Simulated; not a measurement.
**BeSe (model cell, started as wurtzite): the cell at rest**

Wanted: the relaxed cell of BeSe (model cell, started as wurtzite).

Method: DFT PBEsol, scalar-relativistic, plane waves, PAW.

The structure was built from a prototype and need not be the compound's stable phase.

## (1) The starting structure

Symmetry: P6_3mc, No. 186, hexagonal system. The conventional cell has a = 3.730 Å, b = 3.730 Å, c = 6.091 Å, α = 90.00°, β = 90.00°, γ = 120.00°. Nearest to Be lie 4 Se at 2.28 Å. Nearest to Se lie 4 Be at 2.28 Å. Farther neighbours and most contacts between anions are not listed.

## (2) Probe on a coarse mesh

A quick single point on a coarse mesh tells whether the cell has a gap and how far it is from rest, which sets the k mesh and smearing that follow.

input.yaml reads:

```yaml
crystal:
  lattice:
    - [3.73008, 0.0, 0.0]
    - [-1.86504, 3.23035, 0.0]
    - [0.0, 0.0, 6.09123]
  atoms:
    - { symbol: Be, position: [0.333333, 0.666667, 0.0] }
    - { symbol: Be, position: [0.666667, 0.333333, 0.5] }
    - { symbol: Se, position: [0.333333, 0.666667, 0.375] }
    - { symbol: Se, position: [0.666667, 0.333333, 0.875] }
kpoints:
  mp_grid: { grid: [6, 6, 4] }
hamiltonian:
  xc: pbesol
scf:
  occupations: { method: gaussian, width: 0.1 }
output:
  forces: true
  stress: true
  eigenvalues: true
```

Started as:

```
$ dft run input.yaml --threads 4 --pin off --max-ram 7168MiB --backend cpu --events-out ev --progress --plain --runs-dir out
```

Numbers of over 12 decimals in the logs are rounded to 6 here.

The log of the run:

```text
[...]
--- Band table (eV; the first three rows and the last of 21) ---
  k-point 0: bands = [... 14 lower, 4.9119, 5.9244, 6.0073, 6.0073, 9.6627, 9.7184, 10.7697, 10.7697]
  k-point 1: bands = [... 14 lower, 5.0462, 5.0462, 5.8134, 5.8134, 9.7796, 10.3098, 10.9783, 10.9783]
  k-point 2: bands = [... 14 lower, 5.4012, 5.4012, 5.4012, 5.4012, 10.0927, 10.0927, 11.5412, 11.5412]
  k-point 20: bands = [... 14 lower, 2.3451, 2.3451, 4.5556, 4.5556, 10.4612, 10.4612, 12.1188, 12.1188]
[key lines of the parts left out:]
SCF converged after 6 iterations
Free energy (F): -11032.186853 eV
Fermi energy:    7.665148 eV
P = ⅓ Tr σ = -5.6011 GPa (-56.011 kbar)
```

Run time: 0.79 s. Hardware: 4 threads of Arm Neoverse V2, shared host; peak memory 0.36 GiB.

This step gave:

* pressure: -5.601 GPa
* gap on the k-mesh: 3.317 eV
* volume per atom: 18.35 Å³
* direct gap on mesh: 3.655 eV

The coarse mesh shows a gap of 3.32 eV and a pressure of -5.6 GPa.

## (3) Bringing the structure to rest

Harmonic phonons are second derivatives at a point where the forces vanish, and they are wanted at zero stress, so atoms and cell are relaxed first.

input.yaml, the sections that differ from step 2:

```yaml
scf:
  occupations: { method: gaussian, width: 0.02 }
output:
  forces: true
  stress: true
  eigenvalues: true
  write_density: true
  write_potential: true
  elf: true
  volumetric_format: npy
relax:
  adjacent_minimum: "off"
  f_tol: 0.005
  max_steps: 80
  cell: { stress_tol: 0.05 }
# crystal, kpoints, hamiltonian: as in step 2
```

The log of the run:

```text
[...]
Crystal: 4 atoms, lattice volume = 73.396 Å³
Basis set: ecut = 420 eV, 1449 PW (Γ), exchange–correlation on 50×50×90 points (8 copies of the dense FFT grid, shifted against one another)
Bands: 22, of which v1, the nominal top of the filled ones, is band 18 counted from 1 (17 counted from 0)
Symmetry: 12 space group operations
[...]
k-points: 21 of 144 (time reversal used)
[...]
SCF iter   1: F=—  HF=-11032.188002 eV  |F-HF|=—  |Δ(HF+E_count)|=         —  Δρ=1.76e-3  dr2=3.14e-3  ethr=1.77e-3  ⟨swp⟩=6.9  Hψ=2176  notcnv=0
[...]
SCF iter   6: F=-11032.186853 eV  HF=-11032.186853 eV  |F-HF|=5.34e-8  |Δ(HF+E_count)|=   1.12e-7  Δρ=5.06e-6  dr2=2.26e-8  ethr=2.78e-10  ⟨swp⟩=5.3  Hψ=2892  notcnv=0
SCF 1 converged in 6 iterations: F = -11032.186853 eV  dr2 = 2.26e-8
[...]
relax step   1: F+E_penalty+E_count = -11032.18685302 eV  Δ(F+E_penalty+E_count) = +0.000e0 eV  max|allowed force component| = 2.499e-3 eV/Å  Δτ_max = 0.0000 Å  P = -5.601 GPa  Ω = 73.396 Å³  (6 SCF iters, dr2 threshold 1.00e-7 eV, accepted)
Crystal: 4 atoms, lattice volume = 67.960 Å³
Basis set: ecut = 420 eV, 1305 PW (Γ), exchange–correlation on 50×50×90 points (8 copies of the dense FFT grid, shifted against one another)
[...]
iter 1 solved again at ethr=7.71e-5 eV; its pass at ethr=3.10e-3 eV (dr2=2.78e-2 eV) is discarded
[...]
SCF iter   6: F=-11032.297490 eV  HF=-11032.297490 eV  |F-HF|=2.63e-7  |Δ(HF+E_count)|=   2.79e-6  Δρ=1.38e-5  dr2=1.44e-7  ethr=1.11e-9  ⟨swp⟩=9.1  Hψ=4003  notcnv=0
SCF 2 converged in 6 iterations: F = -11032.297490 eV  dr2 = 1.44e-7
relax step   2: F+E_penalty+E_count = -11032.29748979 eV  Δ(F+E_penalty+E_count) = -1.106e-1 eV  max|allowed force component| = 3.611e-2 eV/Å  Δτ_max = 0.0066 Å  P = -0.504 GPa  Ω = 67.960 Å³  energy of the carried Pulay correction = +4.606e-4 eV  (6 SCF iters, dr2 threshold 4.00e-7 eV, accepted)
Crystal: 4 atoms, lattice volume = 67.449 Å³
Basis set: ecut = 420 eV, 1303 PW (Γ), exchange–correlation on 50×50×90 points (8 copies of the dense FFT grid, shifted against one another)
[...]
SCF iter   4: F=-11032.298368 eV  HF=-11032.298368 eV  |F-HF|=1.23e-7  |Δ(HF+E_count)|=   1.11e-6  Δρ=1.56e-5  dr2=2.02e-7  ethr=1.11e-9  ⟨swp⟩=9.1  Hψ=3859  notcnv=0
SCF 3 converged in 4 iterations: F = -11032.298368 eV  dr2 = 2.02e-7
[...]
relax step   3: F+E_penalty+E_count = -11032.29836770 eV  Δ(F+E_penalty+E_count) = -8.779e-4 eV  max|allowed force component| = 6.252e-3 eV/Å  Δτ_max = 0.0045 Å  P = +0.104 GPa  Ω = 67.449 Å³  energy of the carried Pulay correction = +5.053e-4 eV  (4 SCF iters, dr2 threshold 4.00e-7 eV, accepted)
[...]
relax step   4: F+E_penalty+E_count = -11032.29851206 eV  Δ(F+E_penalty+E_count) = -1.444e-4 eV  max|allowed force component| = 2.107e-3 eV/Å  Δτ_max = 0.0014 Å  P = +0.012 GPa  Ω = 67.521 Å³  energy of the carried Pulay correction = +4.991e-4 eV  (3 SCF iters, dr2 threshold 2.57e-7 eV, accepted)
Basis set: ecut = 420 eV, 1303 PW (Γ), exchange–correlation on 50×50×80 points (8 copies of the dense FFT grid, shifted against one another)
[...]
SCF iter   5: F=-11032.298072 eV  HF=-11032.298072 eV  |F-HF|=1.27e-11  |Δ(HF+E_count)|=  1.58e-10  Δρ=1.98e-7  dr2=2.64e-11  ethr=1.00e-12  ⟨swp⟩=3.9  Hψ=2287  notcnv=0
SCF 5 converged in 5 iterations: F = -11032.298072 eV  dr2 = 2.64e-11
relax step   5: F+E_penalty+E_count = -11032.29807205 eV  Δ(F+E_penalty+E_count) = +4.400e-4 eV  max|allowed force component| = 2.082e-3 eV/Å  Δτ_max = 0.0000 Å  P = +0.009 GPa  Ω = 67.521 Å³  stress off target by 1.03e-2 GPa  SCF on the basis re-selected at this cell (its energy is not comparable with the rows above)  (5 SCF iters)
basis re-selected at this cell: Δ(F+E_penalty+E_count) = +4.400e-4 eV, ΔP = -0.003 GPa vs the last step (what re-selecting the basis moved, of the pressure what is left beyond the Pulay correction that the steps carried, after the strain that the cell walked since its last selection, with what the two solves' SCF thresholds leave and, on support functions, any second-order correction that the steps lacked; it is no measure of the basis error at this ecutwfc). The dense FFT grid was sized anew with the basis: this SCF ran on 25×25×40 points, the steps before it on 25×25×45, so part of this shift can come from that change (see relax.cell in the input reference). [rest of the remark cut]
SCF converged after 5 iterations
Free energy (F): -11032.298072 eV
[...]
Internal energy: -11032.298072 eV  (E = F + TS)
E sigma→0 (E₀):  -11032.298072 eV
Fermi energy:    8.638148 eV
[...]
--- Forces (eV/Å), atoms counted from 1 ---
  atom   1  Be    -0.00000000     0.00000000    -0.00208300
  atom   2  Be     0.00000000    -0.00000000    -0.00208300
  atom   3  Se     0.00000000    -0.00000000     0.00208137
  atom   4  Se    -0.00000000     0.00000000     0.00208137
  max |Σ_I F_I| component: 3.25e-6 eV/Å
--- Stress (GPa, compression-positive) ---
        0.010348       0.000000      -0.000000
        0.000000       0.010348      -0.000000
       -0.000000      -0.000000       0.006723
  P = ⅓ Tr σ = 0.0091 GPa (0.091 kbar)
--- Band table (eV; the first three rows and the last of 21) ---
  k-point 0: bands = [... 14 lower, 5.8889, 6.9221, 7.0932, 7.0932, 11.0618, 11.3026, 11.8372, 11.8372]
  k-point 1: bands = [... 14 lower, 6.0350, 6.0350, 6.8772, 6.8772, 11.1668, 11.7658, 12.0619, 12.0619]
  k-point 2: bands = [... 14 lower, 6.4226, 6.4226, 6.4226, 6.4226, 11.4565, 11.4565, 12.6652, 12.6652]
  k-point 20: bands = [... 14 lower, 2.9478, 2.9478, 5.3998, 5.3998, 11.5927, 11.5927, 13.1150, 13.1150]
--- Relaxed structure (4 steps of the walk, 4 accepted, 1 SCFs on fresh bases) ---
  F+E_penalty+E_count = -11032.29807205 eV   max|allowed force component| = 2.082e-3 eV/Å   (the final SCF, on the basis selected at the relaxed cell)
  cell:  # Å, volume = 67.5215 Å³
    - [3.616224, 0, -3.05141496973761e-17]
    - [-1.808112, 3.131742, 1.2165516168426768e-17]
    - [-4.9829637043611954e-17, -5.829526942079828e-18, 5.962116]
  atoms:
    - { symbol: Be, position: [0.333333, 0.666667, 0.000588] }
    - { symbol: Be, position: [0.666667, 0.333333, 0.500588] }
    - { symbol: Se, position: [0.333333, 0.666667, 0.374412] }
    - { symbol: Se, position: [0.666667, 0.333333, 0.874412] }
```

Run time: 4.3 s. Hardware: 4 threads; peak memory 0.41 GiB.

Relaxation path:

| step | energy less that of the first step (eV) | largest force component (eV/Å) | pressure (GPa) | volume (Å³) |
| --- | --- | --- | --- | --- |
| 1 | 0.0000 | 0.0025 | -5.60 | 73.40 |
| 2 | -0.1106 | 0.0361 | -0.50 | 67.96 |
| 3 | -0.1115 | 0.0063 | 0.10 | 67.45 |
| 4 | -0.1117 | 0.0021 | 0.01 | 67.52 |
| 5* | -0.1112 | 0.0021 | 0.01 | 67.52 |

Relaxation steps marked * repeat the geometry before them on a plane-wave basis chosen anew for their cell, so energy and pressure can jump there.

Forces are held to the 12 operations that the run works with; a distortion that breaks them can't arise in this run.

| conventional cell, symmetrised | before | after | change |
| --- | --- | --- | --- |
| a (Å) | 3.730 | 3.616 | -3.1 % |
| b (Å) | 3.730 | 3.616 | -3.1 % |
| c (Å) | 6.091 | 5.962 | -2.1 % |
| volume (Å³/atom) | 18.35 | 16.88 | -8.0 % |

The relaxed structure:

```xyz
4
Lattice="3.6162 0.0000 0.0000 -1.8081 3.1317 0.0000 0.0000 0.0000 5.9621" Properties=species:S:1:pos:R:3 pbc="T T T"
Be    0.0000    2.0878    0.0035
Be    1.8081    1.0439    2.9846
Se    0.0000    2.0878    2.2323
Se    1.8081    1.0439    5.2133
```

Numbers from this step:

```yaml
pressure: 0.009140 GPa
gap_on_the_k_mesh: 3.090 eV
volume_per_atom: 16.88 Å³
direct_gap_on_mesh: 3.969 eV
```

Electrostatic potential energy in the ac plane at fractional y = 0.333, with atoms of Be and Se within 0.2 Å of it. With pseudopotentials it is smooth inside the atoms' cores, unlike the true potential.

Values in eV, 23 rows by 14 columns, each cell a mean:
```
  7   7   7   7   7   5  -4 -12 -10  -7  -8 -12  -8   2
  7   8   8   8   7   3  -9 -11  -3   0  -1  -8 -11  -2
  7   9   9   9   8   2 -10  -9  -1   2   1  -6 -12  -3
  8  10  10  10   9   4  -9 -11  -3   0  -1  -8 -11  -1
  9  10  11  11  10   6  -3 -11 -10  -7  -8 -12  -7   3
 10  11  11  11  10   9   4  -4 -10 -12 -11  -7   1   7
 11  11  11  11  11  10   8   5   1  -1   0   4   7   9
 11  11  11  11  11  10   8   6   4   3   3   5   8   9
 10  11  11  11  11   9   7   3  -3  -7  -5   1   6   8
  9  10  10  10  10   8   4  -4 -18 -22 -21 -10   2   7
  8   9   9   9   9   7   1 -13 -23 -24 -24 -20  -3   5
  7   8   7   7   7   6   1 -14 -23 -24 -24 -20  -4   5
  7   5   4   5   6   6   3  -7 -21 -24 -24 -13   0   5
  6   3   2   2   4   6   6   2  -5 -10  -8   0   5   7
  6   4   2   2   5   7   8   7   5   3   4   6   7   8
  7   5   4   4   6   8   9   9   8   8   8   9   9   9
  9   8   7   7   8  10  10  10  10  10  10  10  10  10
 10  10   9   9  10  10  11  11  11  11  11  11  11  11
 11  10  10  10  10  11  11  11  11  11  11  11  11  11
 10  10  10  10  10  11  11  11  11  11  11  11  11  11
  9   9   8   9   9  10  10   9   8   8   8   9  10  10
  9   8   7   8   8   9   8   6   2   0   1   5   7   9
  8   7   7   7   8   7   4  -3 -10 -12 -11  -6   2   7
```
Columns run along a (3.6 Å; values clipped at the 3rd and 97th percentile), rows up along c (6.0 Å). Atoms in or near the plane, at fractional coordinates: Be at (0.67, 0.50), Se at (0.67, 0.87).

Valence density in the ac plane at fractional y = 0.333, with atoms of Be and Se within 0.2 Å of it. It is the smooth field of the valence electrons, not physical close to the nuclei.

Ten steps, logarithmic in the rise over the least value, from '_' (0 e/Å³) to '@' (36 e/Å³), each cell a mean:
```
..________..::--++**++==::..
..______....::==##%%%%++--::
..________..::++%%@@@@**--::
..________..::==##%%%%++--..
__________..::--++**++--::..
____________..::::----::....
______________....::::....__
______________..........____
________________......______
____________________________
____________________________
..............____________..
..............__________....
..............____________..
............______________..
..........__________________
____________________________
____________________________
____________________________
____________________________
____________________________
______________............__
__________....::::::::::....
```
Columns run along a (3.6 Å), rows up along c (6.0 Å). Atoms in or near the plane, at fractional coordinates: Be at (0.67, 0.50), Se at (0.67, 0.87).

ELF in the ac plane at fractional y = 0.333, with atoms of Be and Se within 0.2 Å of it. It is the smooth field of the valence electrons, not physical close to the nuclei.

Values, 23 rows by 14 columns, each cell a mean:
```
0.71 0.47 0.28 0.37 0.63 0.79 0.82 0.78 0.66 0.57 0.61 0.74 0.81 0.81
0.72 0.49 0.28 0.38 0.65 0.79 0.81 0.72 0.45 0.27 0.34 0.63 0.79 0.81
0.69 0.44 0.24 0.34 0.61 0.77 0.79 0.66 0.32 0.12 0.20 0.54 0.76 0.79
0.61 0.35 0.17 0.26 0.52 0.71 0.76 0.69 0.44 0.27 0.34 0.61 0.75 0.74
0.50 0.25 0.11 0.17 0.40 0.63 0.74 0.76 0.69 0.63 0.66 0.74 0.75 0.69
0.37 0.15 0.06 0.10 0.28 0.54 0.71 0.79 0.82 0.82 0.82 0.80 0.75 0.63
0.22 0.08 0.04 0.06 0.15 0.38 0.64 0.78 0.86 0.88 0.87 0.82 0.71 0.51
0.13 0.06 0.05 0.05 0.10 0.23 0.47 0.69 0.83 0.88 0.86 0.76 0.56 0.33
0.15 0.12 0.12 0.12 0.14 0.20 0.31 0.46 0.60 0.66 0.64 0.52 0.37 0.24
0.30 0.31 0.31 0.31 0.30 0.29 0.27 0.22 0.17 0.16 0.16 0.19 0.25 0.28
0.56 0.57 0.56 0.56 0.57 0.53 0.40 0.18 0.02 0.00 0.00 0.08 0.31 0.50
0.71 0.69 0.67 0.68 0.70 0.69 0.58 0.30 0.04 0.00 0.01 0.15 0.49 0.67
0.76 0.73 0.71 0.72 0.75 0.75 0.67 0.43 0.12 0.02 0.03 0.28 0.61 0.75
0.75 0.73 0.71 0.72 0.74 0.74 0.67 0.50 0.23 0.10 0.14 0.38 0.62 0.73
0.70 0.70 0.69 0.69 0.70 0.67 0.58 0.43 0.26 0.17 0.19 0.35 0.53 0.65
0.63 0.65 0.65 0.65 0.63 0.57 0.45 0.31 0.19 0.14 0.15 0.25 0.39 0.53
0.51 0.58 0.61 0.59 0.54 0.43 0.28 0.17 0.10 0.07 0.08 0.13 0.22 0.36
0.36 0.47 0.52 0.50 0.41 0.27 0.14 0.08 0.04 0.04 0.04 0.06 0.11 0.20
0.22 0.32 0.38 0.35 0.26 0.16 0.09 0.06 0.05 0.05 0.05 0.05 0.07 0.11
0.15 0.19 0.23 0.22 0.17 0.13 0.12 0.13 0.16 0.17 0.17 0.14 0.12 0.12
0.21 0.17 0.16 0.16 0.19 0.26 0.35 0.42 0.47 0.48 0.48 0.44 0.37 0.29
0.39 0.25 0.17 0.20 0.33 0.50 0.62 0.66 0.67 0.67 0.67 0.66 0.64 0.56
0.59 0.37 0.22 0.29 0.51 0.70 0.77 0.77 0.75 0.73 0.74 0.76 0.77 0.74
```
Columns run along a (3.6 Å), rows up along c (6.0 Å). Atoms in or near the plane, at fractional coordinates: Be at (0.67, 0.50), Se at (0.67, 0.87).

In this step the volume went from 18.35 to 16.88 Å³/atom.

## (4) Bringing the structure to rest

The relaxation is repeated from its end on the same settings, as a check that it has come to rest.

input.yaml, the sections that differ from step 3:

```yaml
crystal:
  lattice:
    - [3.6162243439, 0.0, 0.0]
    - [-1.808112172, 3.1317421476, 0.0]
    - [0.0, 0.0, 5.9621157571]
  atoms:
    - { symbol: Be, position: [0.3333333333, 0.6666666667, 0.0005879997] }
    - { symbol: Be, position: [0.6666666667, 0.3333333333, 0.5005879997] }
    - { symbol: Se, position: [0.3333333333, 0.6666666667, 0.3744120003] }
    - { symbol: Se, position: [0.6666666667, 0.3333333333, 0.8744120003] }
output:
  forces: true
  stress: true
  eigenvalues: true
# kpoints, hamiltonian, scf, relax: as in step 3
```

The log of the run:

```text
[...]
Crystal: 4 atoms, lattice volume = 67.521 Å³
Basis set: ecut = 420 eV, 1303 PW (Γ), exchange–correlation on 50×50×80 points (8 copies of the dense FFT grid, shifted against one another)
Bands: 22, of which v1, the nominal top of the filled ones, is band 18 counted from 1 (17 counted from 0)
[... 1 set-up line as in the run before ...]
[...]
k-points: 21 of 144 (time reversal used)
[...]
--- Relaxed structure (1 steps of the walk, 1 accepted, 1 SCFs on fresh bases) ---
[...]
cell:  # Å, volume = 67.5215 Å³
    - [3.616224, 2.886746629650728e-11, 0.0]
    - [-1.808112, 3.131742, 0.0]
    - [0.0, 0.0, 5.9621157571]
  atoms:
    - { symbol: Be, position: [0.333333, 0.666667, 0.000588] }
    - { symbol: Be, position: [0.666667, 0.333333, 0.500588] }
    - { symbol: Se, position: [0.333333, 0.666667, 0.374412] }
    - { symbol: Se, position: [0.666667, 0.333333, 0.874412] }
[key lines of the parts left out:]
SCF converged after 5 iterations
Free energy (F): -11032.298072 eV
Fermi energy:    8.638146 eV
P = ⅓ Tr σ = 0.0091 GPa (0.091 kbar)
```

Run time: 1.6 s. Hardware: 4 threads; peak memory 0.38 GiB; 5.4 s of CPU time.

Little changed from the start: no atom moved by 0.005 Å and no cell edge by 0.1 %.

This step gave:

```yaml
pressure: 0.009141 GPa
```

In this step the volume went from 16.88 to 16.88 Å³/atom.

## (5) Tight relaxation

Phonons need a cell at rest on their own settings, so the relaxation is repeated with tight tolerances on forces and stress on the k mesh and occupations of the first response run.

input.yaml, as its differences from that of step 4:

```diff
@@ -15,3 +15,3 @@
 scf:
-  occupations: { method: gaussian, width: 0.02 }
+  occupations: { method: fixed }
 output:
@@ -22,4 +22,4 @@
   adjacent_minimum: "off"
-  f_tol: 0.005
-  max_steps: 80
-  cell: { stress_tol: 0.05 }
+  f_tol: 0.001
+  max_steps: 60
+  cell: { stress_tol: 0.01 }
```

The log of the run:

```text
[...]
Crystal: 4 atoms, lattice volume = 67.521 Å³
Basis set: ecut = 420 eV, 1303 PW (Γ), exchange–correlation on 50×50×80 points (8 copies of the dense FFT grid, shifted against one another)
Bands: 22, of which v1, the nominal top of the filled ones, is band 18 counted from 1 (17 counted from 0)
[... 1 set-up line as in the run before ...]
[...]
k-points: 21 of 144 (time reversal used)
[...]
--- Relaxed structure (3 steps of the walk, 3 accepted, 1 SCFs on fresh bases) ---
[...]
cell:  # Å, volume = 67.5307 Å³
    - [3.616499, 2.8869655400933742e-11, 0]
    - [-1.808249, 3.131980, 0]
    - [0, 0, 5.962028]
  atoms:
    - { symbol: Be, position: [0.333333, 0.666667, 0.00056019] }
    - { symbol: Be, position: [0.666667, 0.333333, 0.500560] }
    - { symbol: Se, position: [0.333333, 0.666667, 0.374440] }
    - { symbol: Se, position: [0.666667, 0.333333, 0.874440] }
[key lines of the parts left out:]
SCF converged after 5 iterations
Free energy (F): -11032.298074 eV
Fermi energy:    7.090692 eV
P = ⅓ Tr σ = -0.0012 GPa (-0.012 kbar)
```

Elapsed: 2.8 s, on 4 threads; peak memory 0.38 GiB; 9.6 s of CPU time.

Little changed from the start: no atom moved by 0.005 Å and no cell edge by 0.1 %.

A gap read on the k-mesh alone can miss the band edges.

This step gave:

```
pressure           : -0.001246 GPa
gap on the k-mesh  : 3.092 eV
direct gap on mesh : 3.968 eV
```

The largest force component left is 0.065 meV/Å and the pressure is -0.001 GPa, within the tolerances set. The cell now holds 16.88 Å³/atom.

## (6) Outcome

| Item | Value |
| --- | --- |
| space group after relaxation (within 0.01 Å) | P6_3mc |
| lattice constant a | 3.616 Å |
| lattice constant b | 3.616 Å |
| lattice constant c | 5.962 Å |
| volume per atom | 16.9 Å³ |
| gap on the k-mesh | 3.09 eV |

In words: The largest force component left is 0.065 meV/Å and the pressure is -0.001 GPa, within the tolerances set. The cell now holds 16.88 Å³/atom. The relaxation keeps the symmetry of its start, so it says nothing on stability against lower symmetry. The starting cell was built on a prototype and not taken from a measurement, so the phase need not exist.

[Logs are printed without paths, hosts, clocks, repeated set-up lines and the standing remarks that a program may print on its own settings, such as how far it seeks lower states.]

[Hosts, paths, dates, database ids (printed as entryN), source tags and the programs' standing remarks are cut or masked in the printed files.]
